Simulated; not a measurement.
**2H-TaS2 monolayer in a perpendicular field**

What dipole does a perpendicular field induce in the 2H-TaS2 monolayer? A positive field points along +c.

Main program and level: unnamed code; plane-wave DFT, PBE-D3(BJ), built-in PAW (set soft_1); PAW set soft_1.

### 1. The structure

The cell holds 3 atoms: 2 S and 1 Ta. Its edges and angles: a = 3.340 Å, b = 3.340 Å, c = 37.988 Å, α = 90.0°, β = 90.0°, γ = 120.0°. Vacuum lies along c.

### 2. Relaxing the slab

The starting cell is a guess, so the in-plane lattice and the atoms are relaxed first, with the slab cut off from its images along the normal.

input.yaml reads:

```yaml
crystal:
  lattice:
    - [3.34, 0.0, 0.0]
    - [-1.67, 2.8925248486, 0.0]
    - [0.0, 0.0, 37.9879602423]
  atoms:
    - { symbol: S, position: [0.3333333333, 0.6666666667, 0.4540912408] }
    - { symbol: Ta, position: [0.0, 0.0, 0.5], spin: 1.0 }
    - { symbol: S, position: [0.3333333333, 0.6666666667, 0.5459087592] }
  periodic: [true, true, false]
magnetization:
  spin_polarized: true
kpoints:
  mp_grid: { grid: [12, 12, 1] }
hamiltonian:
  xc: pbe
  dispersion: d3bj
  pseudopotentials: { kind: paw, paw: { folder: soft_1 } }
scf:
  occupations: { method: fermi_dirac, width: 0.05 }
  convergence: { dr2_threshold: 1.0e-09 }
relax:
  f_tol: 0.004
  max_steps: 90
  cell: {}
output:
  write_potential: true
  write_density: true
  volumetric_format: npy
```

Command:

```console
$ dft run input.yaml --threads 2 --pin off --max-ram 3072MiB --backend cpu --events-out ev --progress --plain --runs-dir out
```

Numbers of over 12 decimals in the logs are rounded to 6 here.

The log of the run:

```text
Warning: relax.cell: scf.convergence.dr2_threshold = 1e-9 eV is looser than the 1.64903054702e-10 eV advised for a relaxation that steers and ends on the stress (1e-10 eV for each atom of the cell: 3, times the square of relax.cell.stress_2d_tol = 0.05 N/m over 13.5 Å (the atoms' height at the walk's start and 5 Å past either face), 3.707e-2 GPa, over a crystal's default 0.05). What an SCF threshold leaves in a stress goes as its square root, and in the free energy as the threshold itself, and one threshold admits the most on a small cell: [figures from the program's tests cut] Set scf.convergence.dr2_threshold to 1.64903054702e-10 eV or tighter. [rest of the remark cut]
Engine: dft, x86_64-unknown-linux-gnu
Pseudopotentials: kind: paw
Pseudopotential: S, paw, valence charge 6, recommended cutoff 420 eV (normal), soft_1/S.paw
Pseudopotential: Ta, paw, valence charge 13, recommended cutoff 420 eV (normal), soft_1/Ta.paw
Functional definition: PBE
  parameter kappa = 0.804
  parameter beta = 0.066725
  exchange = pbe_x(kappa = kappa, mu = beta*pi^2/3)
  correlation = pbe_c(beta = beta)
Crystal: 3 atoms, lattice volume = 367.003 Å³
Basis set: ecut = 420 eV, 7291 PW (Γ), exchange–correlation on 48×48×512 points (8 copies of the dense FFT grid, shifted against one another)
Bands: 17, of which v1, the nominal top of the filled ones, is band 13 counted from 1 (12 counted from 0)
Symmetry: 12 space group operations
Space group: P-6m2 (ITA 187), of the structure as read, at distance tolerance 7.2e-5 Å
Magnetic group: BNS 187.209 (UNI 1439), of the structure as read, at distance tolerance 7.2e-5 Å
k-points: 19 of 144 (time reversal used)
Non-local potential: S, projectors of the file, l = 0: 2, l = 1: 2, l = 2: 1
Non-local potential: Ta, projectors of the file, l = 0: 3, l = 1: 2, l = 2: 2, l = 3: 1
PAW form: soft (Blöchl's): semilocal exchange-correlation on the pseudo side does not see the compensation charge
PAW one-centre angular grid: S, 110 points (default); XC on 64 Gauss nodes
PAW one-centre angular grid: Ta, 590 points (default); XC on 64 Gauss nodes
Initial density: superposition of atomic densities (neutral atoms: chi_scale 0, normalization atom)
Starting moments: Σ|m| = 1 μB on 1 of 3 sites
Initial wavefunctions: pseudopotential atomic-orbital guess
Functional: x = pbe(κ = 0.804, μ = 0.219515), c = pbe(β = 0.066725)
SCF iter   1: F=—  HF=-11741.351482 eV  |F-HF|=—  |Δ(HF+E_count)|=         —  Δρ=1.07e-2 (↑1.07e-2 ↓8.86e-3)  dr2=2.02e0  dr2_m=3.07e-2  M=0.684 μB ∫|m|=0.767 μB  β_m=0.30  ethr=3.10e-3  ⟨swp⟩=18.1  Hψ=7027  notcnv=0
Mixer restart at iter 1: flushing history
preconditioner: auto → LDOS  [metal: Δε(μ)=0.055 eV  Ē_g=8.418 eV  σ=0.050 eV  W_gap=0.26  n_scr=20 (ndim 8)  ℏωp=8.0 eV  f_vac=0.797  D(μ)=1.60/eV (n_scr^D=10)]
spin=Collinear: LDOS preconditioning applied to the charge; magnetization (m = ρ↑ − ρ↓) channel mixes plain (no charge-response kernel on spin).
SCF iter   2: F=—  HF=-11740.986951 eV  |F-HF|=—  |Δ(HF+E_count)|=   3.65e-1  Δρ=6.92e-3 (↑6.92e-3 ↓5.72e-3)  dr2=7.45e-1  dr2_m=1.57e-2  M=0.679 μB ∫|m|=0.750 μB  β_m=0.49  ethr=3.10e-3  ⟨swp⟩=3.4  Hψ=1447  notcnv=0
SCF iter   3: F=—  HF=-11740.849457 eV  |F-HF|=—  |Δ(HF+E_count)|=   1.37e-1  Δρ=2.08e-3 (↑2.08e-3 ↓1.92e-3)  dr2=3.66e-2  dr2_m=2.19e-3  M=0.643 μB ∫|m|=0.693 μB  β_m=0.63  ethr=2.98e-3  ⟨swp⟩=3.9  Hψ=1600  notcnv=0
SCF iter   4: F=—  HF=-11740.866345 eV  |F-HF|=—  |Δ(HF+E_count)|=         —  Δρ=9.82e-4 (↑9.82e-4 ↓8.32e-4)  dr2=7.67e-4  dr2_m=2.43e-3  M=0.539 μB ∫|m|=0.566 μB  β_m=0.63  ethr=1.46e-4  ⟨swp⟩=3.4  Hψ=1606  notcnv=0
SCF iter   5: F=—  HF=-11740.868031 eV  |F-HF|=—  |Δ(HF+E_count)|=   1.69e-3  Δρ=5.73e-4 (↑5.73e-4 ↓5.71e-4)  dr2=1.53e-4  dr2_m=1.05e-3  M=0.503 μB ∫|m|=0.524 μB  β_m=0.82  ethr=3.07e-6  ⟨swp⟩=3.8  Hψ=1602  notcnv=0
SCF iter   6: F=—  HF=-11740.869931 eV  |F-HF|=—  |Δ(HF+E_count)|=   1.90e-3  Δρ=3.26e-4 (↑3.14e-4 ↓3.26e-4)  dr2=2.16e-5  dr2_m=3.42e-4  M=0.419 μB ∫|m|=0.432 μB  β_m=0.59  ethr=6.13e-7  ⟨swp⟩=4.3  Hψ=1682  notcnv=0
SCF iter   7: F=—  HF=-11740.871344 eV  |F-HF|=—  |Δ(HF+E_count)|=   1.41e-3  Δρ=2.06e-4 (↑1.94e-4 ↓2.06e-4)  dr2=1.75e-5  dr2_m=1.28e-4  M=0.319 μB ∫|m|=0.327 μB  β_m=0.49  ethr=8.66e-8  ⟨swp⟩=5.7  Hψ=2298  notcnv=0
SCF iter   8: F=—  HF=-11740.872631 eV  |F-HF|=—  |Δ(HF+E_count)|=   1.29e-3  Δρ=1.18e-4 (↑1.05e-4 ↓1.18e-4)  dr2=7.43e-6  dr2_m=3.86e-5  M=0.180 μB ∫|m|=0.184 μB  β_m=0.88  ethr=7.00e-8  ⟨swp⟩=5.8  Hψ=2412  notcnv=0
SCF iter   9: F=—  HF=-11740.873231 eV  |F-HF|=—  |Δ(HF+E_count)|=   6.00e-4  Δρ=4.51e-5 (↑4.51e-5 ↓4.07e-5)  dr2=1.61e-5  dr2_m=4.28e-6  M=0.016 μB ∫|m|=0.016 μB  β_m=0.94  ethr=2.97e-8  ⟨swp⟩=5.8  Hψ=2386  notcnv=0
SCF iter  10: F=—  HF=-11740.873239 eV  |F-HF|=—  |Δ(HF+E_count)|=   8.09e-6  Δρ=1.24e-5 (↑9.89e-6 ↓1.24e-5)  dr2=8.79e-7  dr2_m=1.88e-7  M=-0.001 μB ∫|m|=0.001 μB  β_m=0.97  ethr=2.97e-8  ⟨swp⟩=3.3  Hψ=1490  notcnv=0
SCF iter  11: F=—  HF=-11740.873242 eV  |F-HF|=—  |Δ(HF+E_count)|=   2.46e-6  Δρ=4.73e-6 (↑3.11e-6 ↓4.73e-6)  dr2=2.50e-7  dr2_m=2.67e-8  M=-0.004 μB ∫|m|=0.004 μB  β_m=0.95  ethr=3.52e-9  ⟨swp⟩=3.3  Hψ=1538  notcnv=0
SCF iter  12: F=—  HF=-11740.873242 eV  |F-HF|=—  |Δ(HF+E_count)|=   5.17e-7  Δρ=1.13e-6 (↑1.08e-6 ↓1.13e-6)  dr2=2.61e-8  dr2_m=9.78e-10  M=0.001 μB ∫|m|=0.001 μB  β_m=0.97  ethr=9.99e-10  ⟨swp⟩=4.0  Hψ=1608  notcnv=0
SCF iter  13: F=—  HF=-11740.873242 eV  |F-HF|=—  |Δ(HF+E_count)|=   7.71e-8  Δρ=5.10e-7 (↑5.10e-7 ↓4.65e-7)  dr2=1.38e-9  dr2_m=4.75e-10  M=0.001 μB ∫|m|=0.001 μB  β_m=0.92  ethr=1.05e-10  ⟨swp⟩=3.6  Hψ=1437  notcnv=0
SCF iter  14: F=—  HF=-11740.873242 eV  |F-HF|=—  |Δ(HF+E_count)|=   1.93e-8  Δρ=2.24e-7 (↑2.07e-7 ↓2.24e-7)  dr2=7.65e-10  dr2_m=8.01e-11  M=0.000 μB ∫|m|=0.000 μB  β_m=0.87  ethr=5.52e-12  ⟨swp⟩=4.6  Hψ=1753  notcnv=0
SCF iter  15: F=-11740.873242 eV  HF=-11740.873242 eV  |F-HF|=1.36e-9  |Δ(HF+E_count)|=   2.54e-9  Δρ=6.70e-8 (↑6.70e-8 ↓6.58e-8)  dr2=1.79e-10  dr2_m=2.74e-12  M=0.000 μB ∫|m|=0.000 μB  ethr=3.06e-12  ⟨swp⟩=9.7  Hψ=5350  notcnv=0
WARN: the starting moments were not kept: the SCF closed with an absolute magnetisation of 3.9e-5 μB, where they sum to 1 μB in size (1 site). That is at most 0.1 of that sum. Measured as dr2_m measures the in/out step, that magnetisation stands 2.1e-10 eV from none, at or under the dr2_threshold of 1.0e-9 eV: it is no larger than a step whose dr2_m would equal this threshold. The system may hold no moment; this SCF  [...]
SCF 1 converged in 15 iterations: F = -11740.873242 eV  dr2 = 1.79e-10
[...]
SCF iter   8: F=—  HF=-11741.409323 eV  |F-HF|=—  |Δ(HF+E_count)|=   4.61e-8  Δρ=5.11e-7 (↑5.11e-7 ↓5.02e-7)  dr2=1.78e-9  dr2_m=3.02e-10  M=0.000 μB ∫|m|=0.000 μB  β_m=0.99  ethr=2.23e-11  ⟨swp⟩=4.0  Hψ=1537  notcnv=0
SCF iter   9: F=-11741.409323 eV  HF=-11741.409323 eV  |F-HF|=6.70e-9  |Δ(HF+E_count)|=   2.84e-8  Δρ=1.42e-7 (↑1.30e-7 ↓1.42e-7)  dr2=5.30e-10  dr2_m=1.54e-12  M=-0.000 μB ∫|m|=0.000 μB  ethr=4.00e-12  ⟨swp⟩=13.1  Hψ=5325  notcnv=0
the starting moments were not kept: the SCF closed with an absolute magnetisation of 7.8e-6 μB, where they sum to 1 μB in size (1 site). That is at most 0.1 of that sum. Measured as dr2_m measures the in/out step, that magnetisation stands 7.8e-12 eV from none, at or under the dr2_threshold of 1.0e-9 eV: it is no larger than a step whose dr2_m would equal this threshold.
SCF 3 converged in 9 iterations: F = -11741.409323 eV  dr2 = 5.30e-10
relax step   3: F+E_penalty+E_count = -11741.40932289 eV  Δ(F+E_penalty+E_count) = -7.333e-3 eV  max|allowed force component| = 5.313e-2 eV/Å  Δτ_max = 0.0242 Å  P = -0.154 N/m  Ω = 361.169 Å³  energy of the carried Pulay correction = +1.262e-4 eV  fix = [c, alpha, beta]  reactions: c -0.000 N/m  (9 SCF iters, accepted)
[...]
relax step   4: F+E_penalty+E_count = -11741.40950188 eV  Δ(F+E_penalty+E_count) = -1.790e-4 eV  max|allowed force component| = 7.971e-4 eV/Å  Δτ_max = 0.0026 Å  P = +0.011 N/m  Ω = 360.857 Å³  energy of the carried Pulay correction = +1.330e-4 eV  fix = [c, alpha, beta]  reactions: c +0.000 N/m  (9 SCF iters, accepted)
Initial wavefunctions: pseudopotential atomic-orbital guess (no wavefunctions were taken with the density)
iter 1 solved again at ethr=7.51e-7 eV; its pass at ethr=3.10e-3 eV (dr2=1.88e-4 eV) is discarded
SCF iter   1: F=—  HF=-11741.409343 eV  |F-HF|=—  |Δ(HF+E_count)|=         —  Δρ=4.32e-6 (↑4.32e-6 ↓4.31e-6)  dr2=4.26e-8  dr2_m=1.72e-11  M=0.000 μB ∫|m|=0.000 μB  β_m=0.65  ethr=7.51e-7  ⟨swp⟩=6.0  Hψ=10284  notcnv=0
eigensolver tolerance schedule: the retry pair's looser diagonalisation over-reported the residual by 4412.31 of it (diagonalisation noise at an unbounded share of the residual, at the tolerance the schedule requests for it); recorded, not acted on — ethr = c·dr2/N_el stays at c = 1.0e-1
preconditioner: auto → LDOS  [metal: Δε(μ)=0.061 eV  Ē_g=8.723 eV  σ=0.050 eV  W_gap=0.28  n_scr=18 (ndim 8)  ℏωp=8.1 eV  f_vac=0.811  D(μ)=2.26/eV (n_scr^D=12)]
spin=Collinear: LDOS preconditioning applied to the charge; magnetization (m = ρ↑ − ρ↓) channel mixes plain (no charge-response kernel on spin).
SCF iter   2: F=—  HF=-11741.409343 eV  |F-HF|=—  |Δ(HF+E_count)|=   3.64e-7  Δρ=1.76e-6 (↑1.76e-6 ↓1.76e-6)  dr2=2.30e-8  dr2_m=1.21e-11  M=0.000 μB ∫|m|=0.000 μB  β_m=0.50  ethr=1.70e-10  ⟨swp⟩=5.9  Hψ=2512  notcnv=0
SCF iter   3: F=—  HF=-11741.409343 eV  |F-HF|=—  |Δ(HF+E_count)|=   8.43e-9  Δρ=1.04e-6 (↑1.04e-6 ↓1.04e-6)  dr2=2.92e-9  dr2_m=9.63e-12  M=0.000 μB ∫|m|=0.000 μB  β_m=0.66  ethr=9.19e-11  ⟨swp⟩=3.0  Hψ=999  notcnv=0
SCF iter   4: F=-11741.409343 eV  HF=-11741.409343 eV  |F-HF|=3.69e-9  |Δ(HF+E_count)|=   5.47e-9  Δρ=1.55e-7 (↑1.43e-7 ↓1.55e-7)  dr2=4.71e-10  dr2_m=2.93e-12  M=0.000 μB ∫|m|=0.000 μB  ethr=4.00e-12  ⟨swp⟩=14.1  Hψ=6479  notcnv=0
the starting moments were not kept: the SCF closed with an absolute magnetisation of 2.1e-5 μB, where they sum to 1 μB in size (1 site). That is at most 0.1 of that sum. Measured as dr2_m measures the in/out step, that magnetisation stands 5.9e-11 eV from none, at or under the dr2_threshold of 1.0e-9 eV: it is no larger than a step whose dr2_m would equal this threshold.
SCF 5 converged in 4 iterations: F = -11741.409343 eV  dr2 = 4.71e-10
relax step   5: F+E_penalty+E_count = -11741.40934328 eV  Δ(F+E_penalty+E_count) = +1.586e-4 eV  max|allowed force component| = 8.908e-4 eV/Å  Δτ_max = 0.0000 Å  P = +0.014 N/m  Ω = 360.857 Å³  fix = [c, alpha, beta]  reactions: c +0.000 N/m  stress off target by 1.39e-2 N/m on what of the cell is left free  SCF on the basis re-selected at this cell (its energy is not comparable with the rows above)  (4 SCF iters)
basis re-selected at this cell: Δ(F+E_penalty+E_count) = +1.586e-4 eV, ΔP = +0.003 N/m vs the last step (what re-selecting the basis moved, of the pressure what is left beyond the Pulay correction that the steps carried, after the strain that the cell walked since its last selection, with what the two solves' SCF thresholds leave and, on support functions, any second-order correction that the steps lacked; it is no m [...]
WARN: The input density's exchange-correlation potential varies sharply where the density is thin. Do not read a vacuum level from v_tot or v_xc, or from such a field of the output density. On a cell that repeats whose density bears no net charge and no dipole along the vacuum's axis use v_es (v_loc + v_h of the components); under efield.dipole_correction with no amplitude use v_es + v_field, which holds any external [...]
SCF converged after 4 iterations
Magnetization: 0.0000 μB (12.5000 up, 12.5000 down)
Absolute magnetization: 0.0000 μB (∫|ρ↑−ρ↓|, with the PAW one-centre terms)
Spin contamination: 0.0000 ħ² per cell (⟨S²⟩ above its minimum at these occupations)
Per-site moments (μB) at R_I (Å): [(6.784682211266235e-7, 1.019796), (8.975175188727606e-6, 1.019796), (6.784682210737115e-7, 1.019796)]
Free energy (F): -11741.409343 eV
Harris-Foulkes:  -11741.409343 eV  (|F-HF|=3.69e-9)
Internal energy: -11741.390560 eV  (E = F + TS)
E sigma→0 (E₀):  -11741.399952 eV
Entropy (-TS):   -0.018784 eV (-6.261 meV/atom)
Fermi energy:    -5.906570 eV
--- Per-component energies (eV) ---
  E_band       = -577.861127
  E_kinetic    = 603.920956
  E_local      = -49238.586460  (includes V_loc(G=0)·N_el)
  E_nonlocal   = 58.308222
  E_hartree    = 24260.033500
  E_xc         = -499.009378
  E_vxc        = -398.971088  (∫ρ·V_xc dr)
  E_paw        = -9521.867795  (= ΣΔE_a)
  E_vpaw       = -122.601652  (= ΣTr[D̂ρ^β])
  E_aug_tail   = 0.000095  (compensation charges beyond the density's cutoff)
  E_ewald      = 22596.675331
  E_disp       = -0.865030  (pairwise vdW)
  E_smearing   = -0.018784  (= −TS)
  E_closure    = -0.000000  (closes the sum)
  Σ components = -11741.409343   (vs F -11741.409343, Δ=0.00e0)
--- Forces (eV/Å), atoms counted from 1 ---
  atom   1  S      0.00000000    -0.00000000    -0.00089079
  atom   2  Ta     0.00000000    -0.00000000     0.00000000
  atom   3  S      0.00000000    -0.00000000     0.00089079
  max |Σ_I F_I| component: 9.71e-17 eV/Å
--- 2D stress c σ (N/m, compression-positive) ---
        0.013865       0.000000       0.000000
        0.000000       0.013865       0.000000
        0.000000       0.000000       0.000000
  P = ½ c Tr σ = 0.0139 N/m
--- Band table (eV; the first three rows and the last of 38) ---
  k-point 0 ↑: bands = [... 9 lower, -7.5006, -7.1676, -7.1676, -4.9222, -2.5975, -2.5975, -2.5220, -2.5220]
  k-point 1 ↑: bands = [... 9 lower, -7.8790, -7.3290, -6.9981, -5.0149, -2.7052, -2.6508, -2.5861, -2.3846]
  k-point 2 ↑: bands = [... 9 lower, -7.9716, -7.7086, -7.0010, -5.3628, -2.9048, -2.7082, -2.5722, -1.8803]
  k-point 18 ↓: bands = [... 9 lower, -9.3730, -8.6472, -7.7079, -5.2048, -3.4527, -1.6639, -1.1143, 0.0655]
  the weakly bound empty levels are not read free of the cell's end (no_gap_told)
--- Relaxed structure (4 steps of the walk, 4 accepted, 1 SCFs on fresh bases) ---
  F+E_penalty+E_count = -11741.40934328 eV   max|allowed force component| = 8.908e-4 eV/Å   (the final SCF, on the basis selected at the relaxed cell)
  cell:  # Å, volume = 360.8571 Å³
    - [3.311916, 0, 0.0]
    - [-1.655958, 2.868204, 0.0]
    - [0.0, 0.0, 37.9879602423]
  atoms:
    - { symbol: S, position: [0.333333, 0.666667, 0.458749] }
    - { symbol: Ta, position: [0, -2.878355989888597e-17, 0.5] }
    - { symbol: S, position: [0.333333, 0.666667, 0.541251] }
```

It took 68 s on 2 threads of Intel Xeon Platinum 8375C at 2.90GHz (Ice Lake), shared host; peak memory 0.79 GiB.

Step by step:

```csv
step,energy less that of the first step (eV),largest force component (eV/Å),volume (Å³)
1,0.0000,2.6491,367.00
2,-0.5287,0.2838,364.95
3,-0.5361,0.0531,361.17
4,-0.5363,0.0008,360.86
5*,-0.5361,0.0009,360.86
```

Relaxation steps marked * repeat the geometry before them on a plane-wave basis chosen anew for their cell, so energy and pressure can jump there.

Forces are held to the 12 operations that the run works with; a distortion that breaks them can't arise in this run.

```csv
cell as run,before,after,change
a (Å),3.340,3.312,-0.8 %
b (Å),3.340,3.312,-0.8 %
```

The atoms that moved most (Å, along periodic axes as changes of fractional coordinates times the final cell, across vacuum about the mean position):

```csv
atom,dx,dy,dz,length
S1,0.000,0.000,0.177,0.177
S3,0.000,0.000,-0.177,0.177
```

Final coordinates:

```xyz
3
Lattice="3.3119 0.0000 0.0000 -1.6560 2.8682 0.0000 0.0000 0.0000 37.9880" Properties=species:S:1:pos:R:3
S     0.0000    1.9121   17.4269
Ta    0.0000    0.0000   18.9940
S     0.0000    1.9121   20.5610
```

This step gave:

```yaml
energy_at_zero_smearing: -11741.4000 eV
```

The lattice constant a goes from 3.340 to 3.312 Å.

[end of part 1 of 2]

[Logs are printed without paths, hosts, clocks, repeated set-up lines and the standing remarks that a program may print on its own settings, such as how far it seeks lower states.]

[Hosts, paths, dates, database ids (printed as entryN), source tags and the programs' standing remarks are cut or masked in the printed files.]

[Maps of the electrostatic potential energy from the program leave out the sawtooth potential of an applied field or a dipole correction, so their vacuum need not be flat; planar profiles and work functions include it.]
